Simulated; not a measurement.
# TiSe2 monolayer (1T): modes against biaxial strain in the plane of the sheet

Wanted: the shifts of the zone-centre modes of TiSe2 monolayer (1T) with strain.

Method: DFT PBEsol, scalar-relativistic, plane waves, PAW; PAW set soft_1.

**1. The structure**

The cell holds 3 atoms: 1 Ti and 2 Se. Its edges and angles: a = 3.500 Å, b = 3.500 Å, c = 29.927 Å, α = 90.0°, β = 90.0°, γ = 120.0°. Vacuum lies along c. The height across the vacuum is the one that the program set for its solve, not the one typed.

**2. Relaxation**

The cell and atoms are relaxed, since residual forces and stress would shift the frequencies. The program lengthens the typed cell of 20.0 Å along the normal to 29.9 Å, as its cut-off of the electrostatics needs, and moves no atom.

The input, input.yaml:

```yaml
crystal:
  lattice:
    - [3.5, 0.0, 0.0]
    - [-1.75, 3.03109, 0.0]
    - [0.0, 0.0, 20.0]
  atoms:
    - { symbol: Ti, position: [0.0, 0.0, 0.5] }
    - { symbol: Se, position: [0.333333, 0.666667, 0.57659] }
    - { symbol: Se, position: [0.666667, 0.333333, 0.42341] }
  periodic: [true, true, false]
kpoints:
  mp_grid: { grid: [15, 15, 1] }
hamiltonian:
  xc: pbesol
  pseudopotentials: { kind: paw, paw: { folder: soft_1 }, xc_functional: pbe }
scf:
  occupations: { method: gaussian, width: 0.1 }
output:
  forces: true
  stress: true
  eigenvalues: true
relax:
  adjacent_minimum: "off"
  f_tol: 0.005
  max_steps: 80
  cell: { stress_2d_tol: 0.02 }
```

Command:

```console
$ dft run input.yaml --threads 4 --pin off --max-ram 16384MiB --backend cpu --events-out ev --progress --plain --runs-dir out
```

Numbers of over 12 decimals in the logs are rounded to 6 here.

The program printed:

```text
Warning: crystal.periodic: the lattice vector that does not repeat stood 0.000° off the slab's normal, 20.000 Å along it as the deck builds it. The run solves the slab on a vector along the normal, 29.927 Å long, with every atom where it was (on the deck's vector they left 16.94 Å outside them, and the widest stretch free of ions among them is 1.53 Å). A fractional position that the run reports is one of the run's ce [...]
Warning: the atoms were moved onto the symmetric positions of the space group found under crystal.symmetry.tolerance 1.0e-5 (fractional; no operation is sought that the atoms, as they stand in a round, miss by more than twice it, and no atom is moved by as much as it), and the run uses the moved positions. Before a round's move an operation carried an atom to 3.50e-6 Å from where it should land, the largest such dist [...]
crystal.periodic: the lattice vector that does not repeat stood 0.000° off the slab's normal, 20.000 Å along it as the deck builds it. The run solves the slab on a vector along the normal, 29.927 Å long, with every atom where it was (on the deck's vector they left 16.94 Å outside them, and the widest stretch free of ions among them is 1.53 Å). A fractional position that the run reports is one of the run's cell, which [...]
Engine: dft, aarch64-unknown-linux-gnu
Pseudopotentials: kind: paw
Pseudopotential: Ti, paw, valence charge 12, recommended cutoff 420 eV (normal), soft_1/Ti.paw
Pseudopotential: Se, paw, valence charge 16, recommended cutoff 420 eV (normal), soft_1/Se.paw
Functional definition: PBEsol
  exchange = pbesol_x
  correlation = pbesol_c
Crystal: 3 atoms, lattice volume = 317.492 Å³
Basis set: ecut = 420 eV, 6179 PW (Γ), exchange–correlation on 48×48×432 points (8 copies of the dense FFT grid, shifted against one another)
Bands: 27, of which v1, the nominal top of the filled ones, is band 22 counted from 1 (21 counted from 0)
Symmetry: 12 space group operations
Space group: P-3m1 (ITA 164), of the structure as read, at distance tolerance 6.8e-5 Å
k-points: 27 of 225
Non-local potential: Ti, projectors of the file, l = 0: 3, l = 1: 2, l = 2: 3, l = 3: 1
Non-local potential: Se, projectors of the file, l = 0: 2, l = 1: 2, l = 2: 3, l = 3: 1
PAW form: soft (Blöchl's): semilocal exchange-correlation on the pseudo side does not see the compensation charge
PAW frozen core: Ti, regenerated for the run's functional, and the local potential with it (the file was generated under x = pbe(κ = 0.804, μ = 0.219515), c = pbe(β = 0.066725))
PAW frozen core: Se, regenerated for the run's functional, and the local potential with it (the file was generated under x = pbe(κ = 0.804, μ = 0.219515), c = pbe(β = 0.066725))
PAW one-centre angular grid: Ti, 590 points (default); XC on 64 Gauss nodes
PAW one-centre angular grid: Se, 590 points (default); XC on 64 Gauss nodes
Initial density: superposition of atomic densities (neutral atoms: chi_scale 0, normalization atom)
Initial wavefunctions: pseudopotential atomic-orbital guess
Functional: x = pbesol(κ = 0.804, μ = 0.123457), c = pbesol(β = 0.046)
SCF iter   1: F=—  HF=-13326.245733 eV  |F-HF|=—  |Δ(HF+E_count)|=         —  Δρ=2.31e-2  dr2=2.08e0  ethr=3.10e-3  ⟨swp⟩=12.3  Hψ=4410  notcnv=0
preconditioner: auto → LDOS  [insulator: Δε(μ)=0.215 eV  Ē_g=7.693 eV  σ=0.100 eV  W_gap=0.74  n_scr=18 (ndim 8)  ℏωp=8.3 eV  f_vac=0.766  D(μ)=0.39/eV (n_scr^D=4)  ε∞_Penn≈2.2  β→1.0]
SCF iter   2: F=—  HF=-13326.990190 eV  |F-HF|=—  |Δ(HF+E_count)|=   7.44e-1  Δρ=4.10e-2  dr2=6.94e0  ethr=3.10e-3  ⟨swp⟩=4.5  Hψ=2041  notcnv=0  defer=19  recentre
SCF iter   3: F=—  HF=-13325.745546 eV  |F-HF|=—  |Δ(HF+E_count)|=    1.24e0  Δρ=1.05e-2  dr2=5.11e-1  ethr=3.10e-3  ⟨swp⟩=4.0  Hψ=1825  notcnv=0  defer=19
SCF iter   4: F=—  HF=-13325.677227 eV  |F-HF|=—  |Δ(HF+E_count)|=   6.83e-2  Δρ=2.62e-3  dr2=2.36e-2  ethr=1.16e-3  ⟨swp⟩=3.0  Hψ=1288  notcnv=0  defer=18
SCF iter   5: F=—  HF=-13325.669978 eV  |F-HF|=—  |Δ(HF+E_count)|=   7.25e-3  Δρ=2.95e-4  dr2=1.26e-4  ethr=5.37e-5  ⟨swp⟩=3.0  Hψ=1249  notcnv=0  defer=18
SCF iter   6: F=—  HF=-13325.670002 eV  |F-HF|=—  |Δ(HF+E_count)|=   2.40e-5  Δρ=3.77e-5  dr2=1.09e-5  ethr=2.86e-7  ⟨swp⟩=4.0  Hψ=1666  notcnv=0  defer=18
SCF iter   7: F=—  HF=-13325.670049 eV  |F-HF|=—  |Δ(HF+E_count)|=   4.70e-5  Δρ=1.21e-5  dr2=6.51e-7  ethr=2.48e-8  ⟨swp⟩=3.0  Hψ=1433  notcnv=0  defer=18
iter 8 did not close the SCF: its close was put off until two iterations running show no level that it waits for move by more than its bar (scf_convergence_deferred on its scf_iter line)
SCF iter   8: F=-13325.670050 eV  HF=-13325.670050 eV  |F-HF|=4.09e-8  |Δ(HF+E_count)|=   5.00e-7  Δρ=2.81e-6  dr2=3.25e-8  ethr=2.27e-10  ⟨swp⟩=15.4  Hψ=4444  notcnv=0
iter 9 did not close the SCF: its close was put off until two iterations running show no level that it waits for move by more than its bar (scf_convergence_deferred on its scf_iter line)
SCF iter   9: F=-13325.670050 eV  HF=-13325.670050 eV  |F-HF|=9.30e-9  |Δ(HF+E_count)|=   5.92e-8  Δρ=4.45e-7  dr2=6.44e-10  ethr=7.39e-11  ⟨swp⟩=3.0  Hψ=2864  notcnv=0
SCF iter  10: F=-13325.670050 eV  HF=-13325.670050 eV  |F-HF|=8.55e-10  |Δ(HF+E_count)|=   8.72e-9  Δρ=7.41e-8  dr2=2.34e-11  ethr=1.46e-12  ⟨swp⟩=2.2  Hψ=1887  notcnv=0
SCF 1 converged in 10 iterations: F = -13325.670050 eV  dr2 = 2.34e-11
  greatest PAW one-centre occupation: 1.000 electrons in one spin orbital (limit 2), on the Se atom at site 2 (counted from 0), in its partial waves of l = 2
relax step   1: F+E_penalty+E_count = -13325.67005005 eV  Δ(F+E_penalty+E_count) = +0.000e0 eV  max|allowed force component| = 5.214e-2 eV/Å  Δτ_max = 0.0000 Å  P = -0.640 N/m  Ω = 317.492 Å³  fix = [c, alpha, beta]  reactions: c -0.000 N/m  (10 SCF iters, dr2 threshold 1.00e-7 eV, accepted)
Crystal: 3 atoms, lattice volume = 311.989 Å³
Basis set: ecut = 420 eV, 6071 PW (Γ), exchange–correlation on 48×48×432 points (8 copies of the dense FFT grid, shifted against one another)
Initial density: handed on by an earlier stage of this run
Initial wavefunctions: those handed on with the density
iter 1 solved again at ethr=4.19e-6 eV; its pass at ethr=3.10e-3 eV (dr2=1.84e-3 eV) is discarded
SCF iter   1: F=—  HF=-13325.675085 eV  |F-HF|=—  |Δ(HF+E_count)|=         —  Δρ=6.61e-4  dr2=2.01e-3  ethr=4.19e-6  ⟨swp⟩=3.0  Hψ=4697  notcnv=0
preconditioner: auto → LDOS  [metal: Δε(μ)=0.103 eV  Ē_g=7.194 eV  σ=0.100 eV  W_gap=0.47  n_scr=18 (ndim 8)  ℏωp=8.4 eV  f_vac=0.771  D(μ)=0.85/eV (n_scr^D=6)  β→1.0]
[...]
SCF iter   6: F=-13325.674791 eV  HF=-13325.674791 eV  |F-HF|=4.25e-8  |Δ(HF+E_count)|=   1.69e-7  Δρ=1.79e-6  dr2=1.24e-8  ethr=6.82e-10  ⟨swp⟩=5.7  Hψ=2666  notcnv=0
SCF 2 converged in 6 iterations: F = -13325.674791 eV  dr2 = 1.24e-8
relax step   2: F+E_penalty+E_count = -13325.67479059 eV  Δ(F+E_penalty+E_count) = -4.741e-3 eV  max|allowed force component| = 8.228e-2 eV/Å  Δτ_max = 0.0257 Å  P = -0.281 N/m  Ω = 311.989 Å³  energy of the carried Pulay correction = +1.541e-4 eV  fix = [c, alpha, beta]  reactions: c -0.000 N/m  (6 SCF iters, dr2 threshold 3.00e-7 eV, accepted)
Crystal: 3 atoms, lattice volume = 311.474 Å³
iter 1 solved again at ethr=1.70e-6 eV; its pass at ethr=3.10e-3 eV (dr2=7.47e-4 eV) is discarded
SCF iter   1: F=—  HF=-13325.675513 eV  |F-HF|=—  |Δ(HF+E_count)|=         —  Δρ=2.85e-4  dr2=7.42e-4  ethr=1.70e-6  ⟨swp⟩=2.3  Hψ=3672  notcnv=0
preconditioner: auto → LDOS  [metal: Δε(μ)=0.102 eV  Ē_g=7.215 eV  σ=0.100 eV  W_gap=0.46  n_scr=18 (ndim 8)  ℏωp=8.4 eV  f_vac=0.772  D(μ)=0.84/eV (n_scr^D=6)  β→1.0]
SCF iter   2: F=—  HF=-13325.675651 eV  |F-HF|=—  |Δ(HF+E_count)|=   1.38e-4  Δρ=4.78e-4  dr2=2.14e-3  ethr=1.69e-6  ⟨swp⟩=3.0  Hψ=1028  notcnv=0  recentre
SCF iter   3: F=—  HF=-13325.675428 eV  |F-HF|=—  |Δ(HF+E_count)|=   2.23e-4  Δρ=3.57e-5  dr2=1.04e-5  ethr=1.69e-6  ⟨swp⟩=2.5  Hψ=952  notcnv=0
SCF iter   4: F=—  HF=-13325.675475 eV  |F-HF|=—  |Δ(HF+E_count)|=   4.74e-5  Δρ=7.87e-6  dr2=4.43e-7  ethr=2.37e-8  ⟨swp⟩=3.1  Hψ=1187  notcnv=0
iter 5 did not close the SCF: its close was put off until two iterations running show no level that it waits for move by more than its bar (scf_convergence_deferred on its scf_iter line)
SCF iter   5: F=-13325.675475 eV  HF=-13325.675475 eV  |F-HF|=7.28e-8  |Δ(HF+E_count)|=   3.81e-9  Δρ=3.75e-6  dr2=5.03e-8  ethr=6.82e-10  ⟨swp⟩=11.2  Hψ=4198  notcnv=0
SCF iter   6: F=-13325.675475 eV  HF=-13325.675475 eV  |F-HF|=1.55e-8  |Δ(HF+E_count)|=   7.69e-8  Δρ=1.08e-6  dr2=5.89e-9  ethr=1.14e-10  ⟨swp⟩=2.9  Hψ=2651  notcnv=0
SCF 3 converged in 6 iterations: F = -13325.675475 eV  dr2 = 5.89e-9
relax step   3: F+E_penalty+E_count = -13325.67547530 eV  Δ(F+E_penalty+E_count) = -6.847e-4 eV  max|allowed force component| = 1.150e-2 eV/Å  Δτ_max = 0.0052 Å  P = -0.052 N/m  Ω = 311.474 Å³  energy of the carried Pulay correction = +1.687e-4 eV  fix = [c, alpha, beta]  reactions: c -0.000 N/m  (6 SCF iters, dr2 threshold 3.00e-7 eV, accepted)
[...]
relax step   4: F+E_penalty+E_count = -13325.67549813 eV  Δ(F+E_penalty+E_count) = -2.283e-5 eV  max|allowed force component| = 1.191e-4 eV/Å  Δτ_max = 0.0006 Å  P = +0.001 N/m  Ω = 311.273 Å³  energy of the carried Pulay correction = +1.743e-4 eV  fix = [c, alpha, beta]  reactions: c +0.000 N/m  (5 SCF iters, dr2 threshold 8.27e-9 eV, accepted)
Initial wavefunctions: pseudopotential atomic-orbital guess (no wavefunctions were taken with the density)
iter 1 solved again at ethr=1.60e-6 eV; its pass at ethr=3.10e-3 eV (dr2=7.04e-4 eV) is discarded
SCF iter   1: F=—  HF=-13325.675274 eV  |F-HF|=—  |Δ(HF+E_count)|=         —  Δρ=9.00e-6  dr2=8.57e-8  ethr=1.60e-6  ⟨swp⟩=5.0  Hψ=6321  notcnv=0
eigensolver tolerance schedule: the retry pair's looser diagonalisation over-reported the residual by 8219.29 of it (diagonalisation noise at an unbounded share of the residual, at the tolerance the schedule requests for it); recorded, not acted on — ethr = c·dr2/N_el stays at c = 1.0e-1
preconditioner: auto → LDOS  [metal: Δε(μ)=0.103 eV  Ē_g=7.227 eV  σ=0.100 eV  W_gap=0.46  n_scr=18 (ndim 8)  ℏωp=8.4 eV  f_vac=0.772  D(μ)=0.84/eV (n_scr^D=6)  β→1.0]
SCF iter   2: F=—  HF=-13325.675322 eV  |F-HF|=—  |Δ(HF+E_count)|=   4.79e-5  Δρ=8.14e-6  dr2=2.52e-7  ethr=1.95e-10  ⟨swp⟩=5.0  Hψ=2380  notcnv=0
SCF iter   3: F=—  HF=-13325.675321 eV  |F-HF|=—  |Δ(HF+E_count)|=   9.27e-8  Δρ=2.08e-6  dr2=1.68e-8  ethr=1.95e-10  ⟨swp⟩=3.0  Hψ=1441  notcnv=0
SCF iter   4: F=—  HF=-13325.675321 eV  |F-HF|=—  |Δ(HF+E_count)|=   1.45e-8  Δρ=4.09e-7  dr2=7.38e-10  ethr=3.81e-11  ⟨swp⟩=4.0  Hψ=1592  notcnv=0
SCF iter   5: F=—  HF=-13325.675321 eV  |F-HF|=—  |Δ(HF+E_count)|=   1.61e-9  Δρ=1.75e-7  dr2=2.65e-10  ethr=1.68e-12  ⟨swp⟩=3.0  Hψ=1519  notcnv=0
SCF iter   6: F=—  HF=-13325.675321 eV  |F-HF|=—  |Δ(HF+E_count)|=  5.53e-10  Δρ=4.44e-8  dr2=9.15e-12  ethr=1.00e-12  ⟨swp⟩=2.0  Hψ=896  notcnv=0
SCF iter   7: F=-13325.675321 eV  HF=-13325.675321 eV  |F-HF|=3.27e-11  |Δ(HF+E_count)|=  4.37e-11  Δρ=1.04e-8  dr2=6.02e-13  ethr=1.00e-12  ⟨swp⟩=11.1  Hψ=4163  notcnv=0
SCF 5 converged in 7 iterations: F = -13325.675321 eV  dr2 = 6.02e-13
relax step   5: F+E_penalty+E_count = -13325.67532149 eV  Δ(F+E_penalty+E_count) = +1.766e-4 eV  max|allowed force component| = 1.980e-4 eV/Å  Δτ_max = 0.0000 Å  P = +0.002 N/m  Ω = 311.273 Å³  fix = [c, alpha, beta]  reactions: c +0.000 N/m  stress off target by 2.06e-3 N/m on what of the cell is left free  SCF on the basis re-selected at this cell (its energy is not comparable with the rows above)  (7 SCF iters)
basis re-selected at this cell: Δ(F+E_penalty+E_count) = +1.766e-4 eV, ΔP = +0.001 N/m vs the last step (what re-selecting the basis moved, of the pressure what is left beyond the Pulay correction that the steps carried, after the strain that the cell walked since its last selection, with what the two solves' SCF thresholds leave and, on support functions, any second-order correction that the steps lacked; it is no m [...]
SCF converged after 7 iterations
Free energy (F): -13325.675321 eV
Harris-Foulkes:  -13325.675321 eV  (|F-HF|=3.27e-11)
Internal energy: -13325.671133 eV  (E = F + TS)
E sigma→0 (E₀):  -13325.673227 eV
Entropy (-TS):   -0.004188 eV (-1.396 meV/atom)
Fermi energy:    -5.335398 eV
--- Per-component energies (eV) ---
  E_band       = -1578.092636
  E_kinetic    = 501.822096
  E_local      = -104840.518004  (includes V_loc(G=0)·N_el)
  E_nonlocal   = -644.623448
  E_hartree    = 52140.924153
  E_xc         = -284.920885
  E_vxc        = -326.279910  (∫ρ·V_xc dr)
  E_paw        = -5188.893223  (= ΣΔE_a)
  E_vpaw       = -550.341007  (= ΣTr[D̂ρ^β])
  E_aug_tail   = -0.000789  (compensation charges beyond the density's cutoff)
  E_ewald      = 44988.382678
  E_core_change = 2.156288  (= ΣΔE_core)
  E_smearing   = -0.004188  (= −TS)
  E_closure    = -0.000000  (closes the sum)
  Σ components = -13325.675321   (vs F -13325.675321, Δ=0.00e0)
--- Forces (eV/Å), atoms counted from 1 ---
  atom   1  Ti     0.00000000     0.00000000     0.00000000
  atom   2  Se     0.00000000    -0.00000000     0.00019805
  atom   3  Se     0.00000000     0.00000000    -0.00019805
  max |Σ_I F_I| component: 4.63e-18 eV/Å
--- 2D stress c σ (N/m, compression-positive) ---
        0.002063       0.000000      -0.000000
        0.000000       0.002063      -0.000000
       -0.000000      -0.000000       0.000000
  P = ½ c Tr σ = 0.0021 N/m
--- Band table (eV; the first three rows and the last of 27) ---
  k-point 0: bands = [... 18 lower, -7.4377, -6.8557, -4.7918, -4.7918, -4.6580, -4.6580, -4.5224, -1.5968, ... 1 higher]
  k-point 1: bands = [... 18 lower, -7.4236, -6.6353, -5.4065, -5.1775, -4.6676, -4.3005, -4.2193, -1.8907, ... 1 higher]
  k-point 2: bands = [... 18 lower, -7.3906, -6.4348, -6.3068, -5.5959, -4.7484, -3.9740, -3.9716, -2.3904, ... 1 higher]
  k-point 26: bands = [... 18 lower, -9.4020, -8.1136, -7.6407, -7.6407, -4.0358, -3.7716, -3.7716, -2.2153, ... 1 higher]
--- Relaxed structure (4 steps of the walk, 4 accepted, 1 SCFs on fresh bases) ---
  F+E_penalty+E_count = -13325.67532149 eV   max|allowed force component| = 1.980e-4 eV/Å   (the final SCF, on the basis selected at the relaxed cell)
  cell:  # Å, volume = 311.2734 Å³
    - [3.465554, 0, 0]
    - [-1.732777, 3.001257, 0]
    - [0, 0, 29.927200]
  atoms:
    - { symbol: Ti, position: [0, 0, 0.334144] }
    - { symbol: Se, position: [0.333333, 0.666667, 0.385993] }
    - { symbol: Se, position: [0.666667, 0.333333, 0.282295] }
```

The job ended after 36 s (4 threads of Arm Neoverse N1, shared host; peak memory 0.75 GiB).

Relaxation path:

```
step  energy less that of the first step (eV)  largest force component (eV/Å)  volume (Å³)
   1                                   0.0000                          0.0521       317.49
   2                                  -0.0047                          0.0823       311.99
   3                                  -0.0054                          0.0115       311.47
   4                                  -0.0054                          0.0001       311.27
  5*                                  -0.0053                          0.0002       311.27
```

Relaxation steps marked * repeat the geometry before them on a plane-wave basis chosen anew for their cell, so energy and pressure can jump there.

The run keeps the 12 symmetry operations that it works with, so distortions that break them were not tested.

```
cell as run  before  after  change
      a (Å)   3.500  3.466  -1.0 %
      b (Å)   3.500  3.466  -1.0 %
```

The atoms that moved most (Å, along periodic axes as changes of fractional coordinates times the final cell, across vacuum about the mean position):

```
atom     dx     dy      dz  length
 Se3  0.000  0.000  -0.020   0.020
 Se2  0.000  0.000   0.020   0.020
```

Final coordinates:

```cif
data_structure
_symmetry_space_group_name_H-M 'P 1'
_symmetry_Int_Tables_number 1
_cell_length_a 3.4656
_cell_length_b 3.4656
_cell_length_c 29.9272
_cell_angle_alpha 90.000
_cell_angle_beta 90.000
_cell_angle_gamma 120.000
_cell_volume 311.27
loop_
_atom_site_label
_atom_site_type_symbol
_atom_site_fract_x
_atom_site_fract_y
_atom_site_fract_z
_atom_site_occupancy
Ti1 Ti 0.00000 0.00000 0.33414 1
Se2 Se 0.33333 0.66667 0.38599 1
Se3 Se 0.66667 0.33333 0.28230 1
```

This step gave:

* gap on the k-mesh: 0 eV
* area per atom: 3.467 Å²

The relaxation ends with a largest force component of 2.0e-4 eV/Å.

[end of part 1 of 3]

[Logs are printed without paths, hosts, clocks, repeated set-up lines and the standing remarks that a program may print on its own settings, such as how far it seeks lower states.]

[Hosts, paths, dates, database ids (printed as entryN), source tags and the programs' standing remarks are cut or masked in the printed files.]
